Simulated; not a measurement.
# MgF2(100) slab (72 atoms): geometry optimisation, part 2 of 2

How does MgF2(100) slab (72 atoms) relax, and what do bonds, charges and levels look like afterwards?

Kohn-Sham DFT, LDA, PAW (set soft_2), plane waves.

The cell: 24 Mg and 48 F. The Brillouin zone is sampled at Γ only, in a cell whose shortest periodic width is 9 Å.

So far. Step 3 (Relaxation): The relaxation changed the energy by -63.0 meV/atom, and atoms moved by 0.15 Å r.m.s., 0.39 Å at most.

## Step 5: Single point at the relaxed geometry

The electronic structure is read at the final geometry, in a run of its own.

input.yaml

```yaml
crystal:
  lattice:
    - [9.156, 0.0, 0.0]
    - [0.0, 9.242, 0.0]
    - [0.0, 0.0, 18.75217]
  atoms:
    - { symbol: Mg, position: [0.00838, 0.49837, 0.31221] }
    - { symbol: Mg, position: [0.16644, 0.24848, 0.43511] }
    - { symbol: F, position: [0.00612, 0.34844, 0.38659] }
    - { symbol: F, position: [0.003, 0.15523, 0.48437] }
    [... 62 atom lines left out ...]
    - { symbol: Mg, position: [0.66955, 0.00338, 0.55605] }
    - { symbol: Mg, position: [0.83556, 0.74531, 0.67675] }
    - { symbol: F, position: [0.6687, 0.8617, 0.63354] }
    - { symbol: F, position: [0.66897, 0.67963, 0.7267] }
    - { symbol: F, position: [0.83492, 0.6009, 0.60263] }
    - { symbol: F, position: [0.83492, 0.89817, 0.51291] }
kpoints:
  mp_grid: { grid: [1, 1, 1] }
hamiltonian:
  xc: lda
scf:
  occupations: { method: gaussian, width: 0.025 }
output:
  forces: true
  populations: true
  dos:
    method: { smearing: { sigma: 0.1 } }
    de: 0.1
    projected: { site_lists: { F: [F], Mg: [Mg] } }
  eigenvalues: true
  write_density: true
  write_potential: true
  volumetric_format: npy
  elf: true
```

Launch:

```console
dft run input.yaml --threads 4 --pin off --max-ram 8192MiB --backend cpu --events-out ev --progress --plain --runs-dir out
```

Numbers of over 12 decimals in the logs are rounded to 6 here.

Log:

```text
[...]
Crystal: 72 atoms, lattice volume = 1586.804 Å³
Basis set: ecut = 420 eV, 31075 PW (Γ)
Bands: 360, of which v1, the nominal top of the filled ones, is band 288 counted from 1 (287 counted from 0)
Symmetry: 1 space group operations
[...]
k-points: 1
[...]
SCF iter   1: F=—  HF=-83851.855675 eV  |F-HF|=—  |Δ(HF+E_count)|=         —  Δρ=1.37e-2  dr2=2.04e0  ethr=1.77e-3  ⟨swp⟩=7.0  Hψ=1572  notcnv=0  defer=29
[...]
SCF iter   9: F=-83851.143913 eV  HF=-83851.143913 eV  |F-HF|=6.98e-10  |Δ(HF+E_count)|=   1.63e-8  Δρ=7.13e-7  dr2=4.57e-9  ethr=1.74e-11  ⟨swp⟩=23.0  Hψ=3168  notcnv=0
SCF 1 converged in 9 iterations: F = -83851.143913 eV  dr2 = 4.57e-9
[...]
WARN: The output density's exchange-correlation potential varies sharply where the density is thin. Do not read a vacuum level from v_tot or v_xc, or from such a field of the output density. On a cell that repeats whose density bears no net charge and no dipole along the vacuum's axis use v_es (v_loc + v_h of the components); [...]
SCF converged after 9 iterations
Free energy (F): -83851.143913 eV
[...]
Internal energy: -83851.143913 eV  (E = F + TS)
E sigma→0 (E₀):  -83851.143913 eV
Fermi energy:    0.029423 eV
[...]
--- Forces (eV/Å), atoms counted from 1 ---
  atom   1  Mg    -1.69463942    -1.19673648    -0.19796829
  atom   2  Mg     0.00346873     0.00026277     0.01861460
  atom   3  F     -0.13264686     0.05958666     0.29421670
  atom   4  F     -0.00108924     0.00052500    -0.01579172
  atom   5  F     -0.43090986     0.97169031     0.67562616
  atom   6  F      0.85785175     1.24795967     0.40556666
  atom   7  Mg    -0.00089792    -0.00250241     0.04170882
  atom   8  Mg    -0.00023919     0.00430049     0.04070181
  atom   9  F     -0.00105984     0.01283530    -0.02692391
  atom  10  F      0.00050349    -0.00337184    -0.01626077
  atom  11  F      0.00128983    -0.00888499    -0.02174229
  atom  12  F     -0.00138641    -0.00447680    -0.01690315
  atom  13  Mg    -0.35022659    -1.63364690    -0.04927747
  atom  14  Mg    -0.00285271     0.00191907     0.02031344
[...]
atom  71  F     -0.00041392    -0.00609722    -0.02114800
  atom  72  F     -0.00002236    -0.00151289    -0.01793786
  max |Σ_I F_I| component: 8.31e-3 eV/Å
--- Band table (eV) ---
[...]
--- Löwdin populations: 72 sites ---
  site symbol       q [e]
     0     Mg      8.3316
     1     Mg      8.3623
     2      F      7.7671
[...]
71      F      7.7653
  spilling = 0.004859 (of n_electrons = 576.000000)
```

It took 21 s on 4 threads of Arm Neoverse V1, shared host; peak memory 1.7 GiB.

The program notes that the exchange-correlation potential is rough where the density is thin.

The run gave:

```
free energy                                      : -83851.1439 eV
free energy per atom                             : -1164.5992 eV/atom
SCF cycles                                       : 9
r.m.s. force component                           : 0.6172 eV/Å
longest force                                    : 5.138 eV/Å
Fermi energy                                     : 0.02942 eV
gap (highest filled to lowest empty level) : 4.895 eV
potential in mid-vacuum, over the Fermi level    : 5.993 eV
potential 4.5 Å over the upper face              : 5.993 eV
potential 4.5 Å under the lower face             : 5.993 eV
spilling of the projection                       : 0.004859
```

Neighbours are counted within 2.58 Å (F-Mg), the cutoffs taken from the relaxation.

Length of the force by element and coordination:

```
element  coordination  atoms  mean length of the force (eV/Å)  spread   least    most
      F           all     48                            0.469   0.763  0.0113    3.59
      F             2     12                            0.849   0.877  0.0127    2.33
      F             3     36                            0.342   0.675  0.0113    3.59
     Mg           all     24                            0.613    1.20  0.0171    5.14
     Mg             5     12                             1.20    1.49  0.0402    5.14
     Mg             6     12                           0.0289  0.0089  0.0171  0.0421
```

Löwdin charges by element and coordination (they lack the spilled electrons, 0.039 e an atom on average):

```
element  coordination  atoms  mean charge (e)  spread   least    most
      F           all     48           -0.770  0.0065  -0.785  -0.763
      F             2     12           -0.779   0.007  -0.785  -0.766
      F             3     36           -0.767  0.0019  -0.774  -0.763
     Mg           all     24             1.66  0.0178    1.64    1.68
     Mg             5     12             1.67  0.0033    1.67    1.68
     Mg             6     12             1.64  6.0e-4    1.64    1.64
```

States in the cell by windows of 1 eV, zero at the Fermi level; the larger projections on atomic orbitals stand beside the total:

```
from (eV)  to (eV)  total   F p  Mg s
      -10       -9    0.0   0.0   0.0
       -9       -8    2.1   1.9   0.2
       -8       -7   43.9  41.1   2.0
       -7       -6   54.9  52.9   1.1
       -6       -5   83.4  82.0   0.5
       -5       -4   58.1  57.4   0.2
       -4       -3   40.2  39.7   0.1
       -3       -2    5.4   5.3   0.0
       -2        2    0.0   0.0   0.0
        2        3    2.5   0.1   1.8
        3        4    2.8   0.2   1.8
        4        5    8.8   0.7   5.4
```

Between -26 and -10 eV lie 96 more states.

The stored curve holds about 384 of the 576 electrons; the rest, give or take the few that broadening carries across the Fermi level, lie in deeper levels below its range.

The levels nearest the highest filled one (over half full), pooled over k-points and spins:

```
level less the highest filled one (eV)  occupation
                                 -1.02           2
                                -0.993           2
                                -0.816           2
                                -0.538           2
                                -0.307           2
                                     0           2
                                  4.89           0
                                  5.48           0
                                  6.40           0
                                  6.79           0
                                  7.00           0
                                  7.08           0
```

Planar average of the electrostatic potential energy along the normal, with the Fermi level as zero, after a running mean with a triangular window 4 Å wide at its base:

```
height (Å)  potential energy (eV)
       0.0                   5.99
       0.6                   5.99
       1.0                   5.99
       1.6                   5.99
       2.2                   5.98
       2.6                   5.91
       3.2                   5.47
       3.7                   4.72
       4.2                   3.03
       4.8                   0.74
       5.3                  -0.94
       5.9                  -2.72
       6.4                  -3.69
       6.9                  -4.01
       7.5                  -4.14
       7.9                  -4.17
       8.5                  -4.18
       9.1                  -4.18
       9.5                  -4.17
      10.1                  -4.12
      10.7                  -4.08
      11.1                  -4.02
      11.7                  -3.90
      12.2                  -3.62
      12.7                  -2.72
      13.3                  -1.01
      13.8                   0.64
      14.4                   2.95
      14.9                   4.67
      15.4                   5.44
      16.0                   5.91
      16.4                   5.98
      17.0                   5.99
      17.6                   5.99
      18.0                   5.99
      18.6                   5.99
```

Valence density in the cb plane at fractional x = 0.002, with atoms of Mg and F within 0.2 Å of it. It is the smooth field of the valence electrons, not physical close to the nuclei.

Values in units of 1e0 e/Å³, 11 rows by 16 columns, each cell a mean:
```
0.0 0.0 0.0 0.0 1.3 6.3 0.7 0.1 2.1 2.2 1.0 0.0 0.0 0.0 0.0 0.0
0.0 0.0 0.0 0.0 0.1 0.5 6.3 0.2 0.0 1.5 5.4 0.1 0.0 0.0 0.0 0.0
0.0 0.0 0.0 0.0 0.0 0.1 1.0 0.3 0.1 0.2 0.6 1.1 0.2 0.0 0.0 0.0
0.0 0.0 0.0 0.0 0.0 0.0 0.1 4.4 1.9 0.0 0.1 5.8 1.1 0.0 0.0 0.0
0.0 0.0 0.0 0.0 0.4 0.8 0.1 1.5 1.3 0.7 0.0 0.5 0.1 0.0 0.0 0.0
0.0 0.0 0.0 0.0 3.9 6.9 0.1 0.1 5.4 5.8 0.1 0.0 0.0 0.0 0.0 0.0
0.0 0.0 0.0 0.0 0.2 0.9 3.2 0.1 0.2 1.2 3.8 0.1 0.0 0.0 0.0 0.0
0.0 0.0 0.0 0.0 0.0 0.8 3.9 0.1 0.0 0.8 3.1 0.2 0.0 0.0 0.0 0.0
0.0 0.0 0.0 0.0 0.0 0.1 0.2 2.1 0.8 0.0 0.2 4.0 0.8 0.0 0.0 0.0
0.0 0.0 0.0 0.0 0.0 0.0 0.1 4.2 1.6 0.1 0.1 3.1 0.7 0.0 0.0 0.0
0.0 0.0 0.0 0.0 0.9 4.3 0.0 0.2 4.6 4.2 0.0 0.1 0.0 0.0 0.0 0.0
```
Columns run along c (18.8 Å), rows up along b (9.2 Å). Atoms in or near the plane, at fractional coordinates: Mg at (0.31, 0.50), F at (0.39, 0.35), F at (0.48, 0.16), Mg at (0.56, 0.50), F at (0.63, 0.36), F at (0.73, 0.18), Mg at (0.32, 0.98), F at (0.40, 0.85), F at (0.49, 0.65), Mg at (0.56, 0.00), F at (0.63, 0.86), F at (0.73, 0.68).

ELF in the cb plane at fractional x = 0.002, with atoms of Mg and F within 0.2 Å of it. It is the smooth field of the valence electrons, not physical close to the nuclei.

Ten even steps from '0' (0.00) to '9' (0.81), each cell a mean:
```
00000000000014331431000344156410000000000000
00000000000002326995000011699940000000000000
00000000000000059798100003987950000000000000
00000000000000069897100003899821221000000000
00000000000000038983122001587316764100000000
00000000000000002311688400011169996200000000
00000000000000000005989820000398797300000000
00000000000000000016979810000289996200000000
00000000000001100004999311000047874100000000
00000000000034420001452244100002321000000000
00000000000033420100000434212100000000000000
00000000000013316751000143278730000000000000
00000000000000169995000001899951000000000000
00000000000000298796000003987940010000000000
00000000000000289983010002799712442100000000
00000000000000036631476200255138985200000000
00000000000000000004999710000288897300000000
00000000000000000017969810000388897300000000
00000000000000000005999500000169995200000000
00000000000002200002674233000025653100000000
00000000000014430000110434100000110000000000
```
Columns run along c (18.8 Å), rows up along b (9.2 Å). Atoms in or near the plane, at fractional coordinates: Mg at (0.31, 0.50), F at (0.39, 0.35), F at (0.48, 0.16), Mg at (0.56, 0.50), F at (0.63, 0.36), F at (0.73, 0.18), Mg at (0.32, 0.98), F at (0.40, 0.85), F at (0.49, 0.65), Mg at (0.56, 0.00), F at (0.63, 0.86), F at (0.73, 0.68).

Mean Löwdin charges: F -0.77, Mg +1.66 e (they miss 0.49 % of the electrons, so they add up to more than the cell's charge). The largest share in the top eV of filled states is F p (99 % of the projected weight), and in the lowest eV of empty states Mg s (79 % of the projected weight). The potential stands 8.44 eV above the highest filled level over the upper face and 8.44 eV under the lower one, a reading of the ionisation potential at this level on the run's k-points.

The surroundings of Mg38, picked at random, nearest first, numbered as they follow in the input and with coordinates relative to it.

```
atom      x      y      z  distance (Å)  bonds  Löwdin charge (e)     Fx     Fy  Fz (eV/Å)
Mg38   0.00   0.00   0.00          0.00      6               1.64   0.00   0.00       0.02
 F48   0.01   1.41   1.34          1.94      3              -0.77   0.00  -0.01      -0.02
 F41  -0.03  -1.34  -1.43          1.96      3              -0.77   0.30  -0.09      -0.67
 F51   1.56   0.86  -0.81          1.96      3              -0.77  -0.13   0.70      -0.83
 F40  -1.52  -0.92   0.85          1.97      3              -0.77   0.00   0.01      -0.01
 F39  -1.55   0.93  -0.83          1.99      3              -0.77   0.40  -0.13       0.06
 F52   1.55  -0.96   0.81          1.99      3              -0.77   0.00   0.01      -0.02
Mg62  -3.04   0.00  -0.04          3.05      6               1.64   0.00   0.00       0.02
Mg50   3.08  -0.01  -0.02          3.08      6               1.64   0.00   0.00       0.02
 F47   0.02  -1.37   3.04          3.34      3              -0.77   0.00  -0.01      -0.02
```

The column of bonds counts only the pairs F-Mg within 2.58 Å; other neighbours, such as metal atoms beside each other in a compound, aren't counted, and periodic images can show an atom twice.

## Step 6: Summary of results

- energy change in the relaxation: -62.99 meV/atom
- r.m.s. displacement: 0.1503 Å
- largest displacement: 0.3876 Å
- free energy per atom: -1164.5992 eV/atom
- r.m.s. force component: 0.6172 eV/Å
- gap (highest filled to lowest empty level): 4.895 eV
- potential in mid-vacuum, over the Fermi level: 5.993 eV
- wall time of the 3 DFT runs: 71 s

Relaxation lowers the energy by 63.0 meV/atom and moves atoms by 0.15 Å r.m.s.; the r.m.s. force component goes from 0.97 to 0.62 eV/Å, held atoms included. By the final cutoffs no bond was broken or made. The r.m.s. move is of the size of the random displacements put into the start (0.121 Å r.m.s. in three dimensions). From the first step to the last the energy fell by 4.536 eV, and the largest move was 0.39 Å (F58). The F-Mg bonds go from 1.992 Å (spread 0.102) to 1.973 Å (spread 0.068). With the cutoffs above, 75 % of F atoms have 3 and 50 % of Mg atoms have 5 and as many 6 bonded neighbours. The highest filled and lowest empty levels differ by 4.89 eV at Γ alone; the mesh holds the band edges only if they fold onto it, so the gap at this level can be narrower or closed, and states at the surface or the caps may set it. The potential stands 8.44 eV above the highest filled level over the upper face and 8.44 eV under the lower one, a reading of the ionisation potential at this level on the run's k-points.

Caveats: 24 atoms were held in place, and force statistics include the forces on them.

[Logs are printed without paths, hosts, clocks, repeated set-up lines and the standing remarks that a program may print on its own settings, such as how far it seeks lower states.]

[Hosts, paths, dates, database ids (printed as entryN), source tags and the programs' standing remarks are cut or masked in the printed files.]
